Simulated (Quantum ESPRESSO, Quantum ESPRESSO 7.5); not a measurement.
## From contact to tunnelling: MgO(001) barriers between VN(100) leads

Aim: how the conductance falls as the barrier grows, for MgO(001) barriers between VN(100) leads.

Method: plane-wave DFT, PBE, PseudoDojo norm-conserving pseudopotentials, in Quantum ESPRESSO 7.5.

## (1) Starting point

The cell holds 28 atoms: 13 V, 13 N, 1 Mg and 1 O. Its edges and angles: a = 2.913 Å, b = 2.913 Å, c = 29.057 Å, α = 90.0°, β = 90.0°, γ = 90.0°. It derives from MgO. Regions: left lead, 12 atoms (6 V and 6 N); channel, 4 atoms (1 Mg, 1 O, 1 V and 1 N); right lead, 12 atoms (6 V and 6 N). The structure is stacked along c, and the current runs across the ab planes.

This run has no spin polarisation, although V can carry a moment. A spin-polarised state was not tried and may lie lower.

## (2) Self-consistent run, 1 layer

One periodic cell holds a stretch of lead, the junction and more lead; the atoms stay as built.

The input, j0.scf.in:

```
&control
  prefix = 'j0.scf'
  outdir = './out'
  pseudo_dir = './pseudo'
  calculation = 'scf'
  tprnfor = .true.
/
&system
  ibrav = 0
  nat = 28
  ntyp = 4
  ecutwfc = 76
  ecutrho = 304
  occupations = 'smearing'
  smearing = 'mv'
  degauss = 0.01
/
&electrons
  conv_thr = 1e-07
  mixing_beta = 0.25
  electron_maxstep = 120
  mixing_mode = 'local-TF'
/
ATOMIC_SPECIES
  V   50.9415  V.dojo-sr-pbe-0.4.1-standard.upf
  N   14.0070  N.dojo-sr-pbe-0.4.1-standard.upf
  Mg  24.3050  Mg.dojo-sr-pbe-0.4.1-standard.upf
  O   15.9990  O.dojo-sr-pbe-0.4.1-standard.upf
CELL_PARAMETERS angstrom
  2.91327993848858 0.00000000000000 0.00000000000000
  0.00000000000000 2.91327993848858 0.00000000000000
  0.00000000000000 0.00000000000000 29.05721674992930
ATOMIC_POSITIONS crystal
  V   0.000000000000 0.000000000000 0.000000000000
  N   0.500000000000 0.500000000000 0.000000000000
  V   0.500000000000 0.500000000000 0.070894608308
  N   0.000000000000 0.000000000000 0.070894608308
  V   0.000000000000 0.000000000000 0.141789216616
  N   0.500000000000 0.500000000000 0.141789216616
  V   0.500000000000 0.500000000000 0.212683824923
  N   0.000000000000 0.000000000000 0.212683824923
  V   0.000000000000 0.000000000000 0.283578433231
  N   0.500000000000 0.500000000000 0.283578433231
  V   0.500000000000 0.500000000000 0.354473041539
  N   0.000000000000 0.000000000000 0.354473041539
  Mg  0.000000000000 0.000000000000 0.429105391692
  O   0.500000000000 0.500000000000 0.429105391692
  V   0.500000000000 0.500000000000 0.503737741846
  N   0.000000000000 0.000000000000 0.503737741846
  V   0.000000000000 0.000000000000 0.574632350153
  N   0.500000000000 0.500000000000 0.574632350153
  V   0.500000000000 0.500000000000 0.645526958461
  N   0.000000000000 0.000000000000 0.645526958461
  V   0.000000000000 0.000000000000 0.716421566769
  N   0.500000000000 0.500000000000 0.716421566769
  V   0.500000000000 0.500000000000 0.787316175077
  N   0.000000000000 0.000000000000 0.787316175077
  V   0.000000000000 0.000000000000 0.858210783384
  N   0.500000000000 0.500000000000 0.858210783384
  V   0.500000000000 0.500000000000 0.929105391692
  N   0.000000000000 0.000000000000 0.929105391692
K_POINTS automatic
  8 8 1 0 0 0
```

On the command line:

```bash
> OMP_NUM_THREADS=1 mpirun -n 4 pw.x -nk 4 -in j0.scf.in > j0.scf.out
```

The program printed:

```text
Program PWSCF v.7.5 starts
[citation notice left out]

     Parallel version (MPI & OpenMP), running on       4 processor cores
     Number of MPI processes:                 4
     Threads/MPI process:                     1

     MPI processes distributed on     1 nodes
[...]
Current dimensions of program PWSCF are:
     Max number of different atomic species (ntypx) = 10
     Max number of k-points (npk) =  40000
     Max angular momentum in pseudopotentials (lmaxx) =  4
     Message from routine setup:
     using ibrav=0 with symmetry is DISCOURAGED, use correct ibrav instead

     K-points division:     npool     =       4
     Subspace diagonalization in iterative solution of the eigenvalue problem:
     a serial algorithm will be used

     G-vector sticks info
     --------------------
     sticks:   dense  smooth     PW     G-vecs:    dense   smooth      PW
     Sum         741     741    221               149077   149077   24395

     Using Slab Decomposition

     bravais-lattice index     =            0
     lattice parameter (alat)  =       5.5053  a.u.
     unit-cell volume          =    1664.2365 (a.u.)^3
     number of atoms/cell      =           28
     number of atomic types    =            4
     number of electrons       =       250.00
     number of Kohn-Sham states=          150
     kinetic-energy cutoff     =      76.0000  Ry
     charge density cutoff     =     304.0000  Ry
     scf convergence threshold =      1.0E-07
     mixing beta               =       0.2500
     number of iterations used =            8  local-TF  mixing
     Exchange-correlation= PBE
                           (   1   4   3   4   0   0   0)

     celldm(1)=   5.505301  celldm(2)=   0.000000  celldm(3)=   0.000000
     celldm(4)=   0.000000  celldm(5)=   0.000000  celldm(6)=   0.000000

     crystal axes: (cart. coord. in units of alat)
               a(1) = (   1.000000   0.000000   0.000000 )
               a(2) = (   0.000000   1.000000   0.000000 )
               a(3) = (   0.000000   0.000000   9.974056 )

     reciprocal axes: (cart. coord. in units 2 pi/alat)
               b(1) = (  1.000000  0.000000  0.000000 )
               b(2) = (  0.000000  1.000000  0.000000 )
               b(3) = (  0.000000  0.000000  0.100260 )

     PseudoPot. # 1 for V  read from file:
     ./pseudo/V.dojo-sr-pbe-0.4.1-standard.upf
     Pseudo is Norm-conserving + core correction, Zval = 13.0
     Generated using ONCVPSP code by D. R. Hamann
     Using radial grid of 1536 points,  6 beta functions with:
                l(1) =   0
                l(2) =   0
                l(3) =   1
                l(4) =   1
                l(5) =   2
                l(6) =   2

     PseudoPot. # 2 for N  read from file:
     ./pseudo/N.dojo-sr-pbe-0.4.1-standard.upf
     Pseudo is Norm-conserving + core correction, Zval =  5.0
     Generated using ONCVPSP code by D. R. Hamann
     Using radial grid of 1058 points,  4 beta functions with:
                l(1) =   0
                l(2) =   0
                l(3) =   1
                l(4) =   1

     PseudoPot. # 3 for Mg read from file:
     ./pseudo/Mg.dojo-sr-pbe-0.4.1-standard.upf
     Pseudo is Norm-conserving, Zval = 10.0
     Generated using ONCVPSP code by D. R. Hamann
     Using radial grid of 1510 points,  4 beta functions with:
                l(1) =   0
                l(2) =   0
                l(3) =   1
                l(4) =   1

     PseudoPot. # 4 for O  read from file:
     ./pseudo/O.dojo-sr-pbe-0.4.1-standard.upf
     Pseudo is Norm-conserving + core correction, Zval =  6.0
     Generated using ONCVPSP code by D. R. Hamann
     Using radial grid of  936 points,  5 beta functions with:
                l(1) =   0
                l(2) =   0
                l(3) =   1
                l(4) =   1
                l(5) =   2

     atomic species   valence    mass     pseudopotential
     V                13.00    50.94150     V ( 1.00)
     N                 5.00    14.00700     N ( 1.00)
     Mg               10.00    24.30500     Mg( 1.00)
     O                 6.00    15.99900     O ( 1.00)

      8 Sym. Ops. (no inversion) found

   Cartesian axes

     site n.     atom                  positions (alat units)
         1        V      tau(   1) = (   0.0000000   0.0000000   0.0000000  )
         2        N      tau(   2) = (   0.5000000   0.5000000   0.0000000  )
         3        V      tau(   3) = (   0.5000000   0.5000000   0.7071068  )
         4        N      tau(   4) = (   0.0000000   0.0000000   0.7071068  )
         5        V      tau(   5) = (   0.0000000   0.0000000   1.4142136  )
         6        N      tau(   6) = (   0.5000000   0.5000000   1.4142136  )
         7        V      tau(   7) = (   0.5000000   0.5000000   2.1213203  )
         8        N      tau(   8) = (   0.0000000   0.0000000   2.1213203  )
         9        V      tau(   9) = (   0.0000000   0.0000000   2.8284271  )
        10        N      tau(  10) = (   0.5000000   0.5000000   2.8284271  )
        11        V      tau(  11) = (   0.5000000   0.5000000   3.5355339  )
        12        N      tau(  12) = (   0.0000000   0.0000000   3.5355339  )
        13        Mg     tau(  13) = (   0.0000000   0.0000000   4.2799211  )
        14        O      tau(  14) = (   0.5000000   0.5000000   4.2799211  )
        15        V      tau(  15) = (   0.5000000   0.5000000   5.0243084  )
        16        N      tau(  16) = (   0.0000000   0.0000000   5.0243084  )
        17        V      tau(  17) = (   0.0000000   0.0000000   5.7314151  )
        18        N      tau(  18) = (   0.5000000   0.5000000   5.7314151  )
        19        V      tau(  19) = (   0.5000000   0.5000000   6.4385219  )
        20        N      tau(  20) = (   0.0000000   0.0000000   6.4385219  )
        21        V      tau(  21) = (   0.0000000   0.0000000   7.1456287  )
        22        N      tau(  22) = (   0.5000000   0.5000000   7.1456287  )
        23        V      tau(  23) = (   0.5000000   0.5000000   7.8527355  )
        24        N      tau(  24) = (   0.0000000   0.0000000   7.8527355  )
        25        V      tau(  25) = (   0.0000000   0.0000000   8.5598423  )
        26        N      tau(  26) = (   0.5000000   0.5000000   8.5598423  )
        27        V      tau(  27) = (   0.5000000   0.5000000   9.2669490  )
        28        N      tau(  28) = (   0.0000000   0.0000000   9.2669490  )

     number of k points=    15  Marzari-Vanderbilt smearing, width (Ry)=  0.0100
                       cart. coord. in units 2pi/alat
[...]
16.8302  16.8502  16.8859  16.9439  16.9581  17.0253  17.1268  17.1358
    17.2329  17.3469  17.3556  17.4196  17.4758  17.4884  17.6339  17.6791
    17.7004  17.8845  17.8972  17.9020  17.9786  18.0686  18.2435  18.3484
    18.4010  18.6596  18.6652  18.7466  18.8688  18.8737  18.8804  18.8930
    18.8972  18.9518  19.1625  19.2561  19.3054  19.3055

          k = 0.0000 0.3750 0.0000 ( 18642 PWs)   bands (ev):

   -57.8513 -47.3908 -47.3908 -47.3846 -47.3757 -47.3725 -47.3649 -47.3598
   -47.3520 -47.3513 -47.3496 -47.3477 -47.2927 -47.2926 -24.6757 -24.6564
   -24.6181 -21.5293 -21.5277 -21.5144 -21.5125 -21.4894 -21.4862 -21.4525
   -21.4467 -21.4232 -21.4045 -21.3734 -21.3506 -21.3427 -21.3074 -21.2708
   -21.2311 -21.1928 -21.1720 -21.1591 -21.1580 -21.1532 -21.1531 -21.1461
   -21.1425 -21.1348 -21.1340 -21.1260 -21.1232 -21.1167 -21.1161 -21.1107
   -21.1101 -21.1071 -21.1007 -21.0999 -21.0983 -21.0961 -21.0387 -21.0386
    -2.0364   1.5982   1.6907   1.8365   2.0085   2.2067   2.3786   2.4367
     2.4849   2.5030   2.5502   2.5651   2.7126   2.7508   9.4958   9.5335
     9.7128   9.7244   9.7452   9.9160  10.2300  10.2357  10.3199  10.5084
    10.5293  10.9732  11.0231  11.2473  11.6246  11.7693  11.8054  11.8357
    11.8672  11.9161  12.0075  12.1002  12.1363  12.1400  12.1745  12.1829
    12.2273  12.2476  12.2830  12.3078  12.3129  12.3424  12.4280  12.4419
    12.5013  12.6598  12.6778  12.7394  12.8556  13.0392  13.3615  13.4374
    17.4138  17.5551  17.7217  17.9954  18.0558  18.0581  18.0600  18.0816
    18.0835  18.0957  18.1292  18.1486  18.1492  18.1746  18.2306  18.2368
    18.3785  18.4268  18.4304  18.4588  18.4946  18.5204  18.5888  18.6436
    18.6597  18.6650  18.6819  18.6919  18.7362  18.7403  18.8563  19.0095
    19.1571  19.2181  19.2317  19.2790  19.3116  19.3387

          k = 0.0000-0.5000 0.0000 ( 18632 PWs)   bands (ev):

   -57.8507 -47.3798 -47.3798 -47.3702 -47.3657 -47.3656 -47.3603 -47.3602
   -47.3583 -47.3583 -47.3493 -47.3492 -47.2905 -47.2905 -24.6845 -24.6555
   -24.6170 -21.5623 -21.5596 -21.5471 -21.5448 -21.5208 -21.5197 -21.4845
   -21.4815 -21.4538 -21.4458 -21.4304 -21.3769 -21.3759 -21.2454 -21.2373
   -21.2241 -21.2064 -21.1925 -21.1671 -21.1515 -21.1371 -21.1352 -21.1352
   -21.1284 -21.1272 -21.1209 -21.1209 -21.1209 -21.1190 -21.1190 -21.1186
   -21.1183 -21.1166 -21.1149 -21.1120 -21.1119 -21.1115 -21.0369 -21.0368
    -1.9318   2.2339   2.2353   2.2990   2.3162   2.3983   2.4348   2.5134
     2.5678   2.6344   2.6832   2.7139   2.8737   2.9361   9.1427   9.1427
     9.1790   9.2904   9.5705   9.5812   9.5906   9.8012  10.1123  10.1257
    10.1752  10.2725  10.3841  10.4587  11.8686  11.9021  11.9022  11.9118
    11.9132  11.9373  11.9478  11.9841  11.9898  12.0165  12.0173  12.0523
    12.0583  12.0695  12.0876  12.1182  12.1483  12.1603  12.1670  12.2040
    12.2109  12.2261  12.2615  12.2991  12.4107  12.4109  13.2600  13.3526
    17.9351  17.9519  18.0431  18.0543  18.1137  18.2016  18.3524  18.3563
    18.3784  18.4259  18.4747  18.4768  18.4797  18.4845  18.4876  18.5459
    18.5462  18.5583  18.5765  18.5767  18.5837  18.5911  18.5916  18.6892
    18.7325  18.7816  19.0391  19.0725  19.0963  19.1426  19.1618  19.2112
    19.2361  19.2708  19.2950  19.3652  19.4094  19.4339

          k = 0.1250 0.1250 0.0000 ( 18679 PWs)   bands (ev):

   -57.8535 -47.4235 -47.4220 -47.4157 -47.4015 -47.3918 -47.3783 -47.3686
   -47.3605 -47.3560 -47.3457 -47.3402 -47.3009 -47.3008 -24.6594 -24.6329
   -24.6312 -21.4488 -21.4450 -21.4342 -21.4094 -21.3848 -21.3570 -21.3253
   -21.2941 -21.2748 -21.2683 -21.2593 -21.2563 -21.2393 -21.2351 -21.2253
   -21.2233 -21.2143 -21.2052 -21.1910 -21.1909 -21.1771 -21.1724 -21.1623
   -21.1523 -21.1512 -21.1344 -21.1296 -21.1148 -21.1127 -21.1048 -21.1028
   -21.0979 -21.0858 -21.0805 -21.0779 -21.0778 -21.0769 -21.0590 -21.0583
    -2.4174   0.4600   0.5656   0.7423   0.9440   1.2074   1.4377   1.6777
     1.8426   1.9726   2.0201   2.0308   2.1006   2.1133  10.5996  10.7787
    10.7869  10.9317  11.0362  11.1814  11.3267  11.4260  11.4729  12.3660
    12.4636  12.6457  12.6830  12.7130  12.7685  12.8399  12.9570  12.9731
    12.9786  12.9910  13.0073  13.0076  13.0177  13.0179  13.0888  13.1154
    13.1260  13.2330  13.2534  13.2852  13.3879  13.4722  13.4726  13.6057
    13.7708  13.9823  14.0838  14.3617  14.3766  14.5428  14.8003  14.8147
    16.1819  16.2865  16.3049  16.3395  16.4022  16.4664  16.5198  16.5888
    16.7187  16.7259  16.8561  16.8896  17.4284  17.4963  17.5387  17.5518
    17.7355  17.7447  17.7532  17.7756  17.8869  17.9185  18.0435  18.1345
    18.3117  18.3846  18.5474  18.5484  18.6145  18.7201  18.7540  18.7757
    18.9039  18.9407  19.0163  19.0404  19.0658  19.0682

[...]
the Fermi energy is    18.0268 ev

!    total energy              =   -2342.68629979 Ry
     estimated scf accuracy    <       0.00000002 Ry
     smearing contrib. (-TS)   =      -0.00290193 Ry
     internal energy E=F+TS    =   -2342.68339786 Ry

     The total energy is F=E-TS. E is the sum of the following terms:
     one-electron contribution =    -599.41701043 Ry
     hartree contribution      =     449.55335810 Ry
     xc contribution           =    -402.64395385 Ry
     ewald contribution        =   -1790.17579168 Ry

     convergence has been achieved in  23 iterations

     Forces acting on atoms (cartesian axes, Ry/au):

     atom    1 type  1   force =     0.00000000    0.00000000    0.00468960
     atom    2 type  2   force =     0.00000000    0.00000000   -0.00262152
     atom    3 type  1   force =     0.00000000    0.00000000   -0.00472008
     atom    4 type  2   force =     0.00000000    0.00000000    0.00240907
     atom    5 type  1   force =     0.00000000    0.00000000    0.00318420
     atom    6 type  2   force =     0.00000000    0.00000000    0.00080566
     atom    7 type  1   force =     0.00000000    0.00000000   -0.00598569
     atom    8 type  2   force =     0.00000000    0.00000000   -0.00244442
     atom    9 type  1   force =     0.00000000    0.00000000    0.02240372
     atom   10 type  2   force =     0.00000000    0.00000000    0.00955225
     atom   11 type  1   force =     0.00000000    0.00000000   -0.08050439
     atom   12 type  2   force =     0.00000000    0.00000000    0.04098366
     atom   13 type  3   force =     0.00000000    0.00000000   -0.00046321
     atom   14 type  4   force =     0.00000000    0.00000000   -0.00006966
     atom   15 type  1   force =     0.00000000    0.00000000    0.08060335
     atom   16 type  2   force =     0.00000000    0.00000000   -0.04094430
     atom   17 type  1   force =     0.00000000    0.00000000   -0.02241853
     atom   18 type  2   force =     0.00000000    0.00000000   -0.00951014
     atom   19 type  1   force =     0.00000000    0.00000000    0.00602245
     atom   20 type  2   force =     0.00000000    0.00000000    0.00248333
     atom   21 type  1   force =     0.00000000    0.00000000   -0.00309041
     atom   22 type  2   force =     0.00000000    0.00000000   -0.00076849
     atom   23 type  1   force =     0.00000000    0.00000000    0.00471794
     atom   24 type  2   force =     0.00000000    0.00000000   -0.00236895
     atom   25 type  1   force =     0.00000000    0.00000000   -0.00467379
     atom   26 type  2   force =     0.00000000    0.00000000    0.00266128
     atom   27 type  1   force =     0.00000000    0.00000000    0.00004893
     atom   28 type  2   force =     0.00000000    0.00000000    0.00001813

     Total force =     0.133189     Total SCF correction =     0.000621

[...]
=------------------------------------------------------------------------------=
   JOB DONE.
=------------------------------------------------------------------------------=
```

Wall time 10 min (4 MPI ranks of Arm Neoverse V2, shared host); peak memory 2.4 GiB; 41 min of CPU time.

Numbers from this step:

* free energy: -31873.8709 eV
* Fermi energy: 18.03 eV

The run needed 23 iterations to bring the estimated error under 1e-07 Ry; the largest force on any atom, held or free, is 2.07 eV/Å.

(Continued in part 2 of 4.)

[Logs are printed without paths, hosts, clocks, repeated set-up lines and the standing remarks that a program may print on its own settings, such as how far it seeks lower states.]

[Hosts, paths, dates, database ids (printed as entryN), source tags and the programs' standing remarks are cut or masked in the printed files.]

[Maps of the electrostatic potential energy from the unnamed code leave out the sawtooth potential of an applied field or a dipole correction, so their vacuum need not be flat; planar profiles and work functions include it.]
